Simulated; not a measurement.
**Random alloy of the tetragonal HfO2 with Si on Hf sites line, x = 0.0312 (96 atoms): from LDA to hybrid functionals**

What does exact exchange change in random alloy of the tetragonal HfO2 with Si on Hf sites line, x = 0.0312 (96 atoms)?

Calculated with an electronic-structure code; Kohn-Sham DFT, PBE, PAW (set soft_2), plane waves.

Most raw output is cut from this account.

**1. Set-up**

The cell holds 96 atoms: 31 Hf, 64 O and 1 Si. Cell: a = 10.132 Å, b = 10.132 Å, c = 10.437 Å, α = 90.0°, β = 90.0°, γ = 90.0°. It derives from HfO2 (tetragonal HfO2 with Si on Hf sites) and SiO2, repeated 2×2×2. Tetragonal HfO2 with Si on Hf sites: 96 atoms, 1 of 32 Hf sites given to Si at random, cell and internal coordinates interpolated linearly between the end members (Vegard's rule); not relaxed, displaced by a Gaussian of 0.02 Å. Lattice constants are starting values near those of PBE.

Limits known from the start: The host structure and its lattice constant were typed by rule, without a check against the phase diagram. Only the Γ point is sampled, in a cell whose shortest periodic width is 10 Å. No spin–orbit coupling is included, so levels derived from the heavy atoms are approximate.

**2. Plane-wave single point**

The first run fixes the reference, at a cutoff of 420 eV.

File input.yaml:

```yaml
crystal:
  lattice:
    - [10.13202, 0.0, 0.0]
    - [0.0, 10.13202, 0.0]
    - [0.0, 0.0, 10.4373]
  atoms:
    - { symbol: Hf, position: [0.25321, 0.37379, 0.12399] }
    - { symbol: Hf, position: [0.24788, 0.12671, 0.37059] }
    - { symbol: O, position: [0.12844, 0.9985, 0.02561] }
    - { symbol: O, position: [0.12451, 0.00289, 0.27105] }
    - { symbol: O, position: [0.37436, 0.99924, 0.47717] }
    - { symbol: O, position: [0.37283, 0.99966, 0.22332] }
    - { symbol: Hf, position: [8.0e-05, 0.12615, 0.12289] }
    - { symbol: Hf, position: [0.00226, 0.37678, 0.37596] }
    - { symbol: O, position: [0.37678, 0.24865, 0.02476] }
    - { symbol: O, position: [0.37315, 0.24947, 0.27602] }
    - { symbol: O, position: [0.12363, 0.24922, 0.47368] }
    - { symbol: O, position: [0.12333, 0.24868, 0.22498] }
    - { symbol: Hf, position: [0.24779, 0.37546, 0.62818] }
    - { symbol: Hf, position: [0.25146, 0.12462, 0.8733] }
    - { symbol: O, position: [0.12353, 0.00334, 0.5251] }
    - { symbol: O, position: [0.12374, 0.00038, 0.77902] }
    - { symbol: O, position: [0.37524, 0.00122, 0.97558] }
    - { symbol: O, position: [0.3743, 0.99774, 0.72433] }
    - { symbol: Hf, position: [0.99959, 0.12616, 0.62661] }
    - { symbol: Hf, position: [0.00184, 0.37556, 0.8767] }
    - { symbol: O, position: [0.37351, 0.25247, 0.52598] }
    - { symbol: O, position: [0.37441, 0.25096, 0.77486] }
    - { symbol: O, position: [0.12723, 0.253, 0.97919] }
    - { symbol: O, position: [0.12224, 0.24715, 0.72403] }
    - { symbol: Hf, position: [0.25032, 0.87673, 0.1256] }
    - { symbol: Hf, position: [0.24601, 0.6244, 0.37659] }
    - { symbol: O, position: [0.12545, 0.5015, 0.02457] }
    - { symbol: O, position: [0.1246, 0.50037, 0.27579] }
    - { symbol: O, position: [0.37539, 0.50023, 0.47371] }
    - { symbol: O, position: [0.37575, 0.50024, 0.22716] }
    - { symbol: Hf, position: [0.00237, 0.62537, 0.12428] }
    - { symbol: Hf, position: [0.99874, 0.87584, 0.37515] }
    - { symbol: O, position: [0.37432, 0.75009, 0.02381] }
    - { symbol: O, position: [0.37638, 0.74912, 0.27735] }
    - { symbol: O, position: [0.1258, 0.75117, 0.4729] }
    - { symbol: O, position: [0.12533, 0.75146, 0.22317] }
    - { symbol: Hf, position: [0.24947, 0.87506, 0.62237] }
    - { symbol: Si, position: [0.25062, 0.62667, 0.87335] }
    - { symbol: O, position: [0.12569, 0.49741, 0.52493] }
    - { symbol: O, position: [0.12181, 0.50221, 0.77578] }
    - { symbol: O, position: [0.37495, 0.49847, 0.97744] }
    - { symbol: O, position: [0.37888, 0.49633, 0.72737] }
    - { symbol: Hf, position: [0.00321, 0.62567, 0.6227] }
    - { symbol: Hf, position: [0.0017, 0.87464, 0.87384] }
    - { symbol: O, position: [0.37257, 0.75109, 0.52652] }
    - { symbol: O, position: [0.37377, 0.75103, 0.77281] }
    - { symbol: O, position: [0.12658, 0.75009, 0.97464] }
    - { symbol: O, position: [0.1248, 0.75172, 0.72644] }
    - { symbol: Hf, position: [0.75105, 0.37527, 0.12515] }
    - { symbol: Hf, position: [0.75122, 0.12546, 0.37631] }
    - { symbol: O, position: [0.62439, 0.99519, 0.02699] }
    - { symbol: O, position: [0.62932, 0.00087, 0.27481] }
    - { symbol: O, position: [0.87473, 0.99976, 0.47503] }
    - { symbol: O, position: [0.87279, 0.99898, 0.22309] }
    - { symbol: Hf, position: [0.50049, 0.12441, 0.12595] }
    - { symbol: Hf, position: [0.49966, 0.37695, 0.37541] }
    - { symbol: O, position: [0.87932, 0.24626, 0.02376] }
    - { symbol: O, position: [0.87678, 0.25499, 0.27452] }
    - { symbol: O, position: [0.62509, 0.24955, 0.47755] }
    - { symbol: O, position: [0.62443, 0.25134, 0.22439] }
    - { symbol: Hf, position: [0.74749, 0.37562, 0.62596] }
    - { symbol: Hf, position: [0.75255, 0.12478, 0.87382] }
    - { symbol: O, position: [0.62611, 0.00048, 0.52554] }
    - { symbol: O, position: [0.62486, 0.00229, 0.77571] }
    - { symbol: O, position: [0.87876, 0.00219, 0.97626] }
    - { symbol: O, position: [0.87179, 0.00119, 0.72581] }
    - { symbol: Hf, position: [0.5016, 0.12706, 0.62423] }
    - { symbol: Hf, position: [0.50163, 0.37389, 0.87875] }
    - { symbol: O, position: [0.87237, 0.24652, 0.52184] }
    - { symbol: O, position: [0.87324, 0.24779, 0.77875] }
    - { symbol: O, position: [0.62436, 0.24735, 0.97714] }
    - { symbol: O, position: [0.62384, 0.24756, 0.72668] }
    - { symbol: Hf, position: [0.75123, 0.87414, 0.1277] }
    - { symbol: Hf, position: [0.75025, 0.62819, 0.37596] }
    - { symbol: O, position: [0.62808, 0.50022, 0.02266] }
    - { symbol: O, position: [0.62983, 0.49892, 0.27462] }
    - { symbol: O, position: [0.87362, 0.4996, 0.47547] }
    - { symbol: O, position: [0.8754, 0.5013, 0.22843] }
    [... 12 atom lines left out ...]
    - { symbol: Hf, position: [0.50165, 0.62805, 0.62645] }
    - { symbol: Hf, position: [0.50175, 0.87327, 0.87334] }
    - { symbol: O, position: [0.87216, 0.75243, 0.52451] }
    - { symbol: O, position: [0.87776, 0.74846, 0.77416] }
    - { symbol: O, position: [0.62519, 0.75182, 0.97512] }
    - { symbol: O, position: [0.62542, 0.75003, 0.72534] }
kpoints:
  mp_grid: { grid: [1, 1, 1] }
hamiltonian:
  xc: pbe
scf:
  occupations: { method: gaussian, width: 0.05 }
output:
  forces: true
  stress: true
  populations: true
  dos:
    method: { smearing: { sigma: 0.08 } }
    de: 0.1
    projected: { site_lists: { Hf: [Hf], O: [O], Si: [Si] } }
  eigenvalues: true
  write_density: true
  write_potential: true
  volumetric_format: npy
```

Launch:

```sh
$ dft run input.yaml --threads 4 --pin off --max-ram 15872MiB --backend cpu --events-out ev --progress --plain --runs-dir out
```

Run time: 42 s. Hardware: 4 threads of Arm Neoverse V2, shared host; peak memory 2.1 GiB.

The run gave:

| Quantity | Value |
| --- | --- |
| free energy | -524474.2649 eV |
| free energy per atom | -5463.2736 eV/atom |
| SCF cycles | 10 |
| pressure | 2.238 GPa |
| r.m.s. force component | 0.5161 eV/Å |
| longest force | 3.034 eV/Å |
| Fermi energy | 15.83 eV |
| gap (highest filled to lowest empty level) | 2.432 eV |
| spilling of the projection | 0.002574 |

The r.m.s. force component of 0.52 eV/Å and the pressure of 2.2 GPa set the scale for the differences below.

**3. Functional HSE06**

HSE06 mixes in a quarter of exact exchange at short range, which counters self-interaction, at a higher cost.

This step: Kohn-Sham DFT, HSE06, PAW (set soft_2), plane waves.

input.yaml, as its differences from that of step 2:

```diff
@@ -10,3 +10,3 @@
 hamiltonian:
-  xc: pbe
+  xc: hse06
 scf:
@@ -22,4 +22 @@
   eigenvalues: true
-  write_density: true
-  write_potential: true
-  volumetric_format: npy
```

Run time: 12 min. Hardware: 4 threads; peak memory 5.7 GiB.

The program notes that the exchange threshold is loose for the stress and the SCF threshold is loose for the stress.

Forces differ from the reference by 55 meV/Å r.m.s., 11 % of their size; the pressure by -6.2 GPa and the gap by +1.4 eV. It took 12 min and 20 cycles; the reference's time can't be set against it, since the two runs asked for unlike analyses.

Read from the output:

```
free energy                                      : -524479.6395 eV
free energy per atom                             : -5463.3296 eV/atom
SCF cycles                                       : 20
pressure                                         : -3.952 GPa
r.m.s. force component                           : 0.563 eV/Å
longest force                                    : 3.448 eV/Å
Fermi energy                                     : 15.47 eV
gap (highest filled to lowest empty level) : 3.837 eV
spilling of the projection                       : 0.00291
```

Length of the force by element and coordination:

```csv
element,coordination,atoms,mean length of the force (eV/Å),spread,least,most
Hf,all,31,0.835,0.289,0.291,1.42
O,all,64,0.744,0.701,0.0714,3.45
O,3,4,0.568,0.202,0.385,0.896
O,4,60,0.755,0.720,0.0714,3.45
Si,all,1,0.548,0,0.548,0.548
```

Löwdin charges by element and coordination (they lack the spilled electrons, 0.036 e an atom on average):

```csv
element,coordination,atoms,mean charge (e),spread,least,most
Hf,all,31,1.59,0.0075,1.58,1.61
O,all,64,-0.740,0.0091,-0.760,-0.715
O,3,4,-0.743,0.003,-0.746,-0.739
O,4,60,-0.740,0.0094,-0.760,-0.715
Si,all,1,1.47,0,1.47,1.47
```

States in the cell by windows of 1 eV, zero at the Fermi level; the larger projections on atomic orbitals stand beside the total:

```csv
from (eV),to (eV),total,O p,Hf d
-10,-9,2.0,1.1,0.2
-9,-8,1.6,1.0,0.4
-8,-7,16.9,11.9,3.1
-7,-6,73.6,54.0,16.9
-6,-5,64.4,49.5,9.9
-5,-4,86.0,73.1,8.5
-4,-3,57.6,50.6,4.7
-3,-2,74.9,68.9,4.3
-2,-1,7.0,6.7,0.1
-1,1,0.0,0.0,0.0
1,2,1.9,0.7,0.3
2,3,0.1,0.0,0.0
3,4,0.0,0.0,0.0
4,5,28.1,1.7,24.7
```

The curve was stored every 0.100 eV, coarse against its broadening of 0.08 eV, so these counts are rough.

Between -26 and -10 eV lie 562 more states.

The stored curve holds about 946 of the 1194 electrons; the rest, give or take the few that broadening carries across the Fermi level, lie in deeper levels below its range.

The levels nearest the highest filled one (over half full), pooled over k-points and spins:

```csv
level less the highest filled one (eV),occupation
-0.133,2
-0.112,2
-0.0607,2
-0.0502,2
-0.0111,2
0,2
3.84,0
6.25,0
6.31,0
6.62,0
6.63,0
6.66,0
```

**4. Functional r2SCAN (500 eV)**

The meta-GGA r2SCAN uses the kinetic energy density as well as the density and its gradient. Besides, the cutoff goes from 420 to 500 eV.

This step: Kohn-Sham DFT, r2SCAN, PAW (set soft_2), plane waves.

input.yaml, as its differences from that of step 3:

```diff
@@ -10,3 +10,3 @@
 hamiltonian:
-  xc: hse06
+  xc: r2scan
 scf:
```

Wall time 71 s (4 threads); peak memory 3.8 GiB; 4.6 min of CPU time.

Forces differ from the reference by 45 meV/Å r.m.s., 8.8 % of their size; the pressure by -5.9 GPa and the gap by +0.50 eV. It took 71 s and 10 cycles; the reference's time can't be set against it, since the two runs asked for unlike analyses.

**5. Functional LDA**

LDA has no gradient correction and tends to overbind.

This step: Kohn-Sham DFT, LDA, PAW (set soft_2), plane waves.

input.yaml, as its differences from that of step 4:

```diff
@@ -10,3 +10,3 @@
 hamiltonian:
-  xc: r2scan
+  xc: lda
 scf:
```

Elapsed: 40 s, on 4 threads; peak memory 2 GiB.

Forces differ from the reference by 67 meV/Å r.m.s., 13 % of their size; the pressure by -14 GPa and the gap by -0.086 eV.

**6. Functional PBE0**

PBE0 mixes in a quarter of exact exchange at all ranges.

This step: Kohn-Sham DFT, PBE0, PAW (set soft_2), plane waves.

input.yaml, as its differences from that of step 5:

```diff
@@ -10,3 +10,3 @@
 hamiltonian:
-  xc: lda
+  xc: pbe0
 scf:
```

Wall time 13 min (4 threads); peak memory 5.7 GiB; 51 min of CPU time.

Forces differ from the reference by 56 meV/Å r.m.s., 11 % of their size; the pressure by -6.1 GPa and the gap by +2.2 eV. It took 13 min and 24 cycles; the reference's time can't be set against it, since the two runs asked for unlike analyses.

**7. Functional PBEsol**

PBEsol restores the gradient expansion of exchange for slowly varying densities and usually gives shorter bonds in solids than PBE.

This step: Kohn-Sham DFT, PBEsol, PAW (set soft_2), plane waves.

input.yaml, as its differences from that of step 6:

```diff
@@ -10,3 +10,3 @@
 hamiltonian:
-  xc: pbe0
+  xc: pbesol
 scf:
```

Wall time 40 s (4 threads); peak memory 2.1 GiB; 2.5 min of CPU time.

Forces differ from the reference by 31 meV/Å r.m.s., 6.1 % of their size; the pressure by -7.7 GPa and the gap by -0.023 eV.

**8. Functional B3LYP**

B3LYP mixes in a fifth of exact exchange at all ranges, with LYP correlation.

This step: Kohn-Sham DFT, B3LYP, PAW (set soft_2), plane waves.

input.yaml, as its differences from that of step 7:

```diff
@@ -10,3 +10,3 @@
 hamiltonian:
-  xc: pbesol
+  xc: b3lyp
 scf:
```

Wall time 12 min (4 threads); peak memory 5.7 GiB; 45 min of CPU time.

Forces differ from the reference by 58 meV/Å r.m.s., 11 % of their size; the gap by +1.7 eV. It took 12 min and 22 cycles; the reference's time can't be set against it, since the two runs asked for unlike analyses.

**9. A run with a doubtful setting**

The input is spoilt on purpose; the run shows how that looks.

This step: Kohn-Sham DFT, PBE, PAW (set soft_2), localised support functions (tight).

input.yaml, the sections that differ from step 8:

```yaml
hamiltonian:
  xc: pbe
scf:
  occupations: { method: gaussian, width: 0.05 }
  eigensolver: { kind: { support_functions: { accuracy: tight } } }
  max_iter: 100
output:
  forces: true
# crystal, kpoints: as in step 8
```

Run time: 0.02 s. Hardware: 4 threads; peak memory 0.022 GiB.

The run ended with an error.

The program's message: “Error: YAML parse error: error: line 109 column 47: unknown variant `tight`, expected one of low, medium, high”

The fault in the input: an unknown accuracy word (support_functions.accuracy = "tight"). The fix is to type low, medium or high.

**10. Other settings**

Changed here: basis.ecutwfc = "550 eV", scf.occupations.method = "methfessel_paxton" and scf.occupations.width = 0.005.

This step: Kohn-Sham DFT, PBE, PAW (set soft_2), plane waves.

input.yaml, the sections that differ from step 9:

```yaml
scf:
  occupations: { method: methfessel_paxton, width: 0.005 }
output:
  forces: true
  stress: true
  populations: true
  dos:
    method: { smearing: { sigma: 0.1 } }
    de: 0.1
    projected: { site_lists: { Hf: [Hf], O: [O], Si: [Si] } }
  eigenvalues: true
basis:
  ecutwfc: "550 eV"
# crystal, kpoints, hamiltonian: as in step 9
```

Elapsed: 52 s, on 4 threads; peak memory 2.9 GiB; 3.4 min of CPU time.

Forces differ from the reference by 0.53 meV/Å r.m.s., 0.10 % of their size; the energy by -4.4 meV/atom.

**11. What each setting buys**

Differences are against the plane-wave reference (Kohn-Sham DFT, PBE, PAW (set soft_2), plane waves), whose r.m.s. force component is 0.516 eV/Å. Energies are set beside the reference only for runs with its functional, potentials and electron count. Times are for 4 threads of Arm Neoverse V2, shared host. The reference's time includes grids, which some other runs skip.

```csv
run,"Δ force, r.m.s. (meV/Å)",share of r.m.s. force (%),Δ energy (meV/atom),Δ pressure (GPa),Δ gap (eV),cycles,time,host memory (GiB)
reference,-,-,-,-,-,10,42 s,2.1
functional HSE06,54.6,10.6,-,-6.19,1.41,20,12 min,5.7
functional r2SCAN (500 eV),45.2,8.77,-,-5.92,0.502,10,71 s,3.8
functional LDA,67.1,13.0,-,-14.0,-0.0861,10,40 s,2.0
functional PBE0,56.2,10.9,-,-6.11,2.16,24,13 min,5.7
functional PBEsol,31.2,6.05,-,-7.66,-0.0226,10,40 s,2.1
functional B3LYP,57.8,11.2,-,0.0074,1.69,22,12 min,5.7
"basis.ecutwfc = "550 eV", scf.occupations.method = "methfessel_paxton" and scf.occupations.width = 0.005",0.533,0.103,-4.45,6.0e-4,6.0e-4,10,52 s,2.9
```

(Continued in part 2 of 2.)

[Logs are printed without paths, hosts, clocks, repeated set-up lines and the standing remarks that a program may print on its own settings, such as how far it seeks lower states.]

[Hosts, paths, dates, database ids (printed as entryN), source tags and the programs' standing remarks are cut or masked in the printed files.]
